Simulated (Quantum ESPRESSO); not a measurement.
## Fe2Ge: parallel and opposed starts

Wanted: the moments of Fe2Ge and the energy of each order that was tried.

Program: Quantum ESPRESSO 7.5. Level of theory: PBEsol; plane waves with GBRV 1.5 PBEsol potentials, no spin-orbit coupling. Results are calculated unless marked as measured.

### 1. Starting point

The structure is hexagonal, space group P6_3/mmc (No. 194). The conventional cell has a = 4.133 Å, b = 4.133 Å, c = 5.009 Å, α = 90.00°, β = 90.00°, γ = 120.00°. Nearest to Fe lie 8 Fe at 2.50 to 2.69 Å and 6 Ge at 2.69 Å. Nearest to Fe lie 5 Ge at 2.39 to 2.50 Å and 6 Fe at 2.69 Å. Nearest to Ge lie 11 Fe at 2.39 to 2.69 Å. Farther neighbours are not listed.

Structure file:

```cif
data_structure
_symmetry_space_group_name_H-M 'P6_3/mmc'
_symmetry_Int_Tables_number 194
_cell_length_a 4.1329
_cell_length_b 4.1329
_cell_length_c 5.0088
_cell_angle_alpha 90.000
_cell_angle_beta 90.000
_cell_angle_gamma 120.000
_cell_volume 74.09
loop_
_atom_site_label
_atom_site_type_symbol
_atom_site_symmetry_multiplicity
_atom_site_Wyckoff_symbol
_atom_site_fract_x
_atom_site_fract_y
_atom_site_fract_z
_atom_site_occupancy
Fe1 Fe 2 a 0.00000 0.00000 0.00000 1
Fe2 Fe 2 c 0.66667 0.33333 0.75000 1
Ge1 Ge 2 d 0.66667 0.33333 0.25000 1
```

The cell comes from Materials Project 2023-11-01, a database of computed structures, and need not be the stable phase.

### 2. Run 1, typed as ferro ++++

The signs are those of the starting moments on the seeded atoms, the atoms that are given a moment.

Input file pw.in:

```
&CONTROL
  calculation = 'scf'
  prefix = 'pwscf'
  outdir = './tmp'
  pseudo_dir = './pseudo'
  disk_io = 'nowf'
/
&SYSTEM
  ibrav = 0
  celldm(1) = 8
  nat = 6
  ntyp = 2
  ecutwfc = 40
  ecutrho = 280
  nbnd = 64
  occupations = 'smearing'
  smearing = 'fd'
  degauss = 0.00734986
  nspin = 2
  starting_magnetization(1) = 0.175
  starting_magnetization(2) = 0
/
&ELECTRONS
  conv_thr = 1.2d-08
  electron_maxstep = 150
  mixing_beta = 0.3
/
ATOMIC_SPECIES
Fe     55.8450 fe_pbesol_v1.5.uspp.F.UPF
Ge     72.6300 ge_pbesol_v1.4.uspp.F.UPF
CELL_PARAMETERS alat
   0.9762486115350    0.0000000000000    0.0000000000000
  -0.4881243057675    0.8454560980131    0.0000000000000
   0.0000000000000    0.0000000000000    1.1831461882714
ATOMIC_POSITIONS crystal
Fe      0.0000000000    0.0000000000    0.0000000000
Fe      0.0000000000    0.0000000000    0.5000000000
Fe      0.6666666700    0.3333333300    0.7500000000
Fe      0.3333333300    0.6666666700    0.2500000000
Ge      0.6666666700    0.3333333300    0.2500000000
Ge      0.3333333300    0.6666666700    0.7500000000
K_POINTS automatic
10 10 8 0 0 0
```

Launch:

```bash
> OMP_NUM_THREADS=1 mpirun -n 4 pw.x -nk 4 -in pw.in > pw.out
```

The log of the run:

```text
Program PWSCF v.7.5 starts

     Message from routine setup:
     using ibrav=0 with symmetry is DISCOURAGED, use correct ibrav instead

     K-points division:     npool     =       4
     Subspace diagonalization in iterative solution of the eigenvalue problem:

     G-vector sticks info
     --------------------
     sticks:   dense  smooth     PW     G-vecs:    dense   smooth      PW
     Sum        1165     673    199                39567    17127    2811

     Using Slab Decomposition

     bravais-lattice index     =            0
     lattice parameter (alat)  =       8.0000  a.u.
     unit-cell volume          =     499.9883 (a.u.)^3
     number of atoms/cell      =            6
     number of atomic types    =            2
     number of electrons       =        92.00
     number of Kohn-Sham states=           64
     kinetic-energy cutoff     =      40.0000  Ry
     charge density cutoff     =     280.0000  Ry
     scf convergence threshold =      1.2E-08
     mixing beta               =       0.3000
     number of iterations used =            8  plain     mixing
     Exchange-correlation= SLA  PW   PSX  PSC
                           (   1   4  10   8   0   0   0)

     celldm(1)=   8.000000  celldm(2)=   0.000000  celldm(3)=   0.000000
     celldm(4)=   0.000000  celldm(5)=   0.000000  celldm(6)=   0.000000

     crystal axes: (cart. coord. in units of alat)
               a(1) = (   0.976249   0.000000   0.000000 )
               a(2) = (  -0.488124   0.845456   0.000000 )
               a(3) = (   0.000000   0.000000   1.183146 )

     reciprocal axes: (cart. coord. in units 2 pi/alat)
               b(1) = (  1.024329  0.591397 -0.000000 )
               b(2) = (  0.000000  1.182794  0.000000 )
               b(3) = (  0.000000 -0.000000  0.845204 )

     PseudoPot. # 1 for Fe read from file:
     fe_pbesol_v1.5.uspp.F.UPF
     Pseudo is Ultrasoft + core correction, Zval = 16.0
     Generated by new atomic code, or converted to UPF format
     Using radial grid of  861 points,  6 beta functions with:
                l(1) =   0
                l(2) =   0
                l(3) =   1
                l(4) =   1
                l(5) =   2
                l(6) =   2
     Q(r) pseudized with  8 coefficients,  rinner =    1.000   1.000   1.000
                                                       1.000   1.000

     PseudoPot. # 2 for Ge read from file:
     ge_pbesol_v1.4.uspp.F.UPF
     Pseudo is Ultrasoft + core correction, Zval = 14.0
     Generated by new atomic code, or converted to UPF format
     Using radial grid of  873 points,  6 beta functions with:
                l(1) =   0
                l(2) =   0
                l(3) =   1
                l(4) =   1
                l(5) =   2
                l(6) =   2
     Q(r) pseudized with  8 coefficients,  rinner =    1.400   1.400   1.400
                                                       1.400   1.400

     atomic species   valence    mass     pseudopotential
     Fe               16.00    55.84500     Fe( 1.00)
     Ge               14.00    72.63000     Ge( 1.00)

     Starting magnetic structure
     atomic species   magnetization
     Fe              0.175
     Ge              0.000

     24 Sym. Ops., with inversion, found (12 have fractional translation)

   Cartesian axes

     site n.     atom                  positions (alat units)
         1        Fe     tau(   1) = (   0.0000000   0.0000000   0.0000000  )
         2        Fe     tau(   2) = (   0.0000000   0.0000000   0.5915731  )
         3        Fe     tau(   3) = (   0.4881243   0.2818187   0.8873596  )
         4        Fe     tau(   4) = (  -0.0000000   0.5636374   0.2957865  )
         5        Ge     tau(   5) = (   0.4881243   0.2818187   0.2957865  )
         6        Ge     tau(   6) = (  -0.0000000   0.5636374   0.8873596  )

     number of k points=    70  Fermi-Dirac smearing, width (Ry)=  0.0073
                       cart. coord. in units 2pi/alat
        k(    1) = (   0.0000000   0.0000000   0.0000000), wk =   0.0012500
        k(    2) = (   0.0000000   0.0000000   0.1056505), wk =   0.0025000
        k(    3) = (   0.0000000   0.0000000   0.2113010), wk =   0.0025000
        k(    4) = (   0.0000000   0.0000000   0.3169515), wk =   0.0025000
        k(    5) = (   0.0000000   0.0000000  -0.4226020), wk =   0.0012500
        [... 65 further k-points ...]

     Dense  grid:    39567 G-vectors     FFT dimensions: (  45,  45,  54)

     Smooth grid:    17127 G-vectors     FFT dimensions: (  32,  32,  40)

     Check: negative core charge=   -0.000043
     Generating pointlists ...
     new r_m :   0.2325 (alat units)  1.8600 (a.u.) for type    1
     new r_m :   0.2325 (alat units)  1.8600 (a.u.) for type    2

     Initial potential from superposition of free atoms

     starting charge      87.9984, renormalised to      92.0000
     Starting wfcs are   70 randomized atomic wfcs

     Self-consistent Calculation

     iteration #  1     ecut=    40.00 Ry     beta= 0.30
     Davidson diagonalization with overlap
     ethr =  1.00E-02,  avg # of iterations =  4.0

     total energy              =   -1426.88016467 Ry
     estimated scf accuracy    <       3.54373324 Ry

     total magnetization       =     8.60 Bohr mag/cell
     absolute magnetization    =     8.99 Bohr mag/cell

     iteration #  2     ecut=    40.00 Ry     beta= 0.30
     Davidson diagonalization with overlap
     ethr =  3.85E-03,  avg # of iterations =  2.0

     total energy              =   -1426.70690478 Ry
     estimated scf accuracy    <       2.51657178 Ry

     total magnetization       =     7.82 Bohr mag/cell
     absolute magnetization    =     8.42 Bohr mag/cell

     iteration #  3     ecut=    40.00 Ry     beta= 0.30
     Davidson diagonalization with overlap
     ethr =  2.74E-03,  avg # of iterations =  1.6

     total energy              =   -1426.53256768 Ry
     estimated scf accuracy    <      15.36299277 Ry

     total magnetization       =     6.16 Bohr mag/cell
     absolute magnetization    =     6.66 Bohr mag/cell

     [... further iterations left out ...]

     iteration # 13     ecut=    40.00 Ry     beta= 0.30
     Davidson diagonalization with overlap
     ethr =  1.06E-09,  avg # of iterations =  1.9

     total energy              =   -1427.20432052 Ry
     estimated scf accuracy    <       0.00000080 Ry

     total magnetization       =     8.00 Bohr mag/cell
     absolute magnetization    =     8.62 Bohr mag/cell

     iteration # 14     ecut=    40.00 Ry     beta= 0.30
     Davidson diagonalization with overlap
     ethr =  8.75E-10,  avg # of iterations =  1.8

     total energy              =   -1427.20432078 Ry
     estimated scf accuracy    <       0.00000009 Ry

     total magnetization       =     8.00 Bohr mag/cell
     absolute magnetization    =     8.61 Bohr mag/cell

     iteration # 15     ecut=    40.00 Ry     beta= 0.30
     Davidson diagonalization with overlap
     ethr =  9.47E-11,  avg # of iterations =  1.0

     total energy              =   -1427.20432080 Ry
     estimated scf accuracy    <       0.00000006 Ry

     total magnetization       =     8.00 Bohr mag/cell
     absolute magnetization    =     8.61 Bohr mag/cell

     iteration # 16     ecut=    40.00 Ry     beta= 0.30
     Davidson diagonalization with overlap
     ethr =  6.42E-11,  avg # of iterations =  1.7

     Magnetic moment per site  (integrated on atomic sphere of radius R)
     atom   1 (R=0.233)  charge= 14.1665  magn=  2.4315
     atom   2 (R=0.233)  charge= 14.1665  magn=  2.4315
     atom   3 (R=0.233)  charge= 14.3155  magn=  1.6185
     atom   4 (R=0.233)  charge= 14.3155  magn=  1.6185
     atom   5 (R=0.233)  charge= 11.7274  magn= -0.0591
     atom   6 (R=0.233)  charge= 11.7274  magn= -0.0591

     End of self-consistent calculation

     Number of k-points >= 100: set verbosity='high' to print the bands.

     the Fermi energy is    17.2828 ev

!    total energy              =   -1427.20432083 Ry
     estimated scf accuracy    <       0.00000001 Ry
     smearing contrib. (-TS)   =      -0.01411813 Ry
     internal energy E=F+TS    =   -1427.19020270 Ry

     The total energy is F=E-TS. E is the sum of the following terms:
     one-electron contribution =    -665.36876136 Ry
     hartree contribution      =     403.05513273 Ry
     xc contribution           =    -231.40283643 Ry
     ewald contribution        =    -933.47373764 Ry

     total magnetization       =     8.00 Bohr mag/cell
     absolute magnetization    =     8.61 Bohr mag/cell

     convergence has been achieved in  16 iterations

=------------------------------------------------------------------------------=
   JOB DONE.
=------------------------------------------------------------------------------=
```

Elapsed: 3.7 min, on 4 MPI ranks of Intel Xeon at 2.50GHz (Skylake/Cascade Lake), shared host; peak memory 0.73 GiB.

Spin moment in the atom's sphere by atom:

| atom | spin moment in the atom's sphere (μB) |
| --- | --- |
| Fe1 | 2.43 |
| Fe2 | 2.43 |
| Fe3 | 1.62 |
| Fe4 | 1.62 |
| Ge5 | -0.06 |
| Ge6 | -0.06 |

This step gave:

* smearing term TS: 0.1921 eV
* magnetization: 7.999 μB
* absolute magnetization: 8.614 μB
* final state: ferromagnetic

### 3. Run 2 (antiferro ++−−)

Input file pw.in:

```
&CONTROL
  calculation = 'scf'
  prefix = 'pwscf'
  outdir = './tmp'
  pseudo_dir = './pseudo'
  disk_io = 'nowf'
/
&SYSTEM
  ibrav = 0
  celldm(1) = 8
  nat = 6
  ntyp = 3
  ecutwfc = 40
  ecutrho = 280
  nbnd = 58
  occupations = 'smearing'
  smearing = 'fd'
  degauss = 0.00734986
  nspin = 2
  starting_magnetization(1) = 0.175
  starting_magnetization(2) = -0.175
  starting_magnetization(3) = 0
/
&ELECTRONS
  conv_thr = 1.2d-08
  electron_maxstep = 150
  mixing_beta = 0.3
/
ATOMIC_SPECIES
Fe1    55.8450 fe_pbesol_v1.5.uspp.F.UPF
Fe2    55.8450 fe_pbesol_v1.5.uspp.F.UPF
Ge     72.6300 ge_pbesol_v1.4.uspp.F.UPF
CELL_PARAMETERS alat
   0.9762486115350    0.0000000000000    0.0000000000000
  -0.4881243057675    0.8454560980131    0.0000000000000
   0.0000000000000    0.0000000000000    1.1831461882714
ATOMIC_POSITIONS crystal
Fe1     0.0000000000    0.0000000000    0.0000000000
Fe1     0.0000000000    0.0000000000    0.5000000000
Fe2     0.6666666700    0.3333333300    0.7500000000
Fe2     0.3333333300    0.6666666700    0.2500000000
Ge      0.6666666700    0.3333333300    0.2500000000
Ge      0.3333333300    0.6666666700    0.7500000000
K_POINTS automatic
10 10 8 0 0 0
```

The log of the run:

```text
     [... lines left out ...]
Program PWSCF v.7.5 starts
     [... lines left out ...]
     number of atoms/cell      =            6
     [... lines left out ...]
     number of electrons       =        92.00
     number of Kohn-Sham states=           58
     kinetic-energy cutoff     =      40.0000  Ry
     charge density cutoff     =     280.0000  Ry
     scf convergence threshold =      1.2E-08
     [... lines left out ...]
     24 Sym. Ops., with inversion, found (12 have fractional translation)
     [... lines left out ...]
     number of k points=    70  Fermi-Dirac smearing, width (Ry)=  0.0073
     [... lines left out ...]
     iteration #150     ecut=    40.00 Ry     beta= 0.30
     [... lines left out ...]
     estimated scf accuracy    <       0.69803309 Ry
     total magnetization       =     8.43 Bohr mag/cell
     absolute magnetization    =     9.04 Bohr mag/cell
     [... lines left out ...]
     convergence NOT achieved after 150 iterations: stopping
[key lines of the parts left out:]
total energy              =   -1427.15264326 Ry
```

It took 37 min on 4 MPI ranks; peak memory 0.71 GiB.

Residual by cycle:

cycle, log10 residual and a bar from the least value:
```
        1        1.7 ##############################
       15       -1.1 
       28        0.5 #################
       42        0.4 ################
       55       -0.1 ##########
       69       -1.1 
       82       -0.6 #####
       96        1.2 #########################
      109       -0.8 ###
      123       -0.8 ###
      136       -0.7 #####
      150        1.0 ######################
```

The run stopped without converging, so none of its numbers is a property of the system.

After 150 cycles the residual stands at 9.5, against 0.076 at cycle 76 and a least value of 0.013. The cap of 150 cycles in the input ended the loop.

[end of part 1 of 2]

[Logs and program files are shortened in this print: banners, set-up blocks, solver, clock and traceback lines can be left out without a mark of their own.]

[Logs are printed without paths, hosts, clocks, repeated set-up lines and the standing remarks that a program may print on its own settings, such as how far it seeks lower states.]

[Hosts, paths, dates, database ids (printed as entryN), source tags and the programs' standing remarks are cut or masked in the printed files.]

[Where a cell is said to come from a database of computed structures, the database is the Materials Project.]
